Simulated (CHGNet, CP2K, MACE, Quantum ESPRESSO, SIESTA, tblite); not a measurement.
# Pressure against volume in graphene/graphane periodic stack (74 atoms), tblite GFN1-xTB

The cell holds 74 atoms: 50 C and 24 H. Cell: a = 8.834 Å, b = 8.834 Å, c = 8.340 Å, α = 90.0°, β = 90.0°, γ = 120.0°. 13 cells of graphene (a = 2.46 Å, strained -0.40 %) and 12 cells of graphane (a = 2.54 Å, +0.40 %) on one hexagonal cell, twist 16.10 deg; facing planes 2.82, 2.84 Å apart; periodic along z; displaced by a Gaussian of 0.01 Å. Regions: layer 1, 26 atoms (26 C); layer 2, 48 atoms (24 C and 24 H).

Calculated with tblite 0.8.0: tblite GFN1-xTB, tight binding with its own dispersion term; k-points Γ. The unchanged cell has V0 = 7.6173 Å³ an atom and P0 = -1.549 GPa. It is scaled evenly, with fractional positions held.

| volume (Å³/atom) | pressure (GPa) |
| --- | --- |
| 7.1602 | 16.10 |
| 7.3888 | ? |
| 7.8458 | -8.629 |
| 8.0743 | -14.76 |

Task: Fit a second-order expansion in ln V to the rows given and interpolate to the withheld row.

**Working.**

To second order in u = ln(V/V0), P = P0 − B u + ½ B B′ u², with B the bulk modulus at V0 and B′ its pressure derivative. So v = (P − P0)/u is a line in u, with intercept −B and slope ½ B B′.

```
         u   v (GPa)
-0.0618754  -285.233
 0.0295588  -239.506
 0.0582689  -226.680
```

With n = 3: mean u = 0.00865077, mean v = -250.473, Σ(u − ū)² = 0.0078730, Σ(u − ū)(v − v̄) = 3.8613. Slope b = 3.8613 / 0.0078730 = 490.45; intercept a = v̄ − b ū = -254.72.

So B = 255 GPa and B′ = 2b/B = 3.9. At the withheld volume u = -0.03046, v = a + b u = -269.7 GPa, and P = P0 + u v.

Prediction at 7.3888: 6.664 GPa. The run gave 6.639 GPa, so the fit is high by 0.026 GPa (0.39 % of the value).

B′ = 3.9 rests on three points. Among the rows given, the largest miss of the fit is at 8.0743, by 0.032 GPa (0.10 % of the range of the table).

Limits: Static cells at zero temperature, with the cell shape held. The cell is layered, and even scaling strains the stiff bonds in the layers as much as the soft gap between them, so this isn't its hydrostatic bulk modulus, which the soft gap would lower.

Wall times in the study that this comes from, which may hold more runs than are used here (H12C25, 74 atoms), on shared hosts:

| program | run | level | k-mesh | basis | hardware | runs | wall time |
| --- | --- | --- | --- | --- | --- | --- | --- |
| Quantum ESPRESSO's pw.x | SCF | PBE+D3(BJ) | 1×1×1 | – | 2 MPI ranks of Arm Neoverse V2 | 8 | 45 to 54 s each |

[Logs are printed without paths, hosts, clocks, repeated set-up lines and the standing remarks that a program may print on its own settings, such as how far it seeks lower states.]

[Hosts, paths, dates, database ids (printed as entryN), source tags and the programs' standing remarks are cut or masked in the printed files.]

[This study's Quantum ESPRESSO runs used version 7.5.]
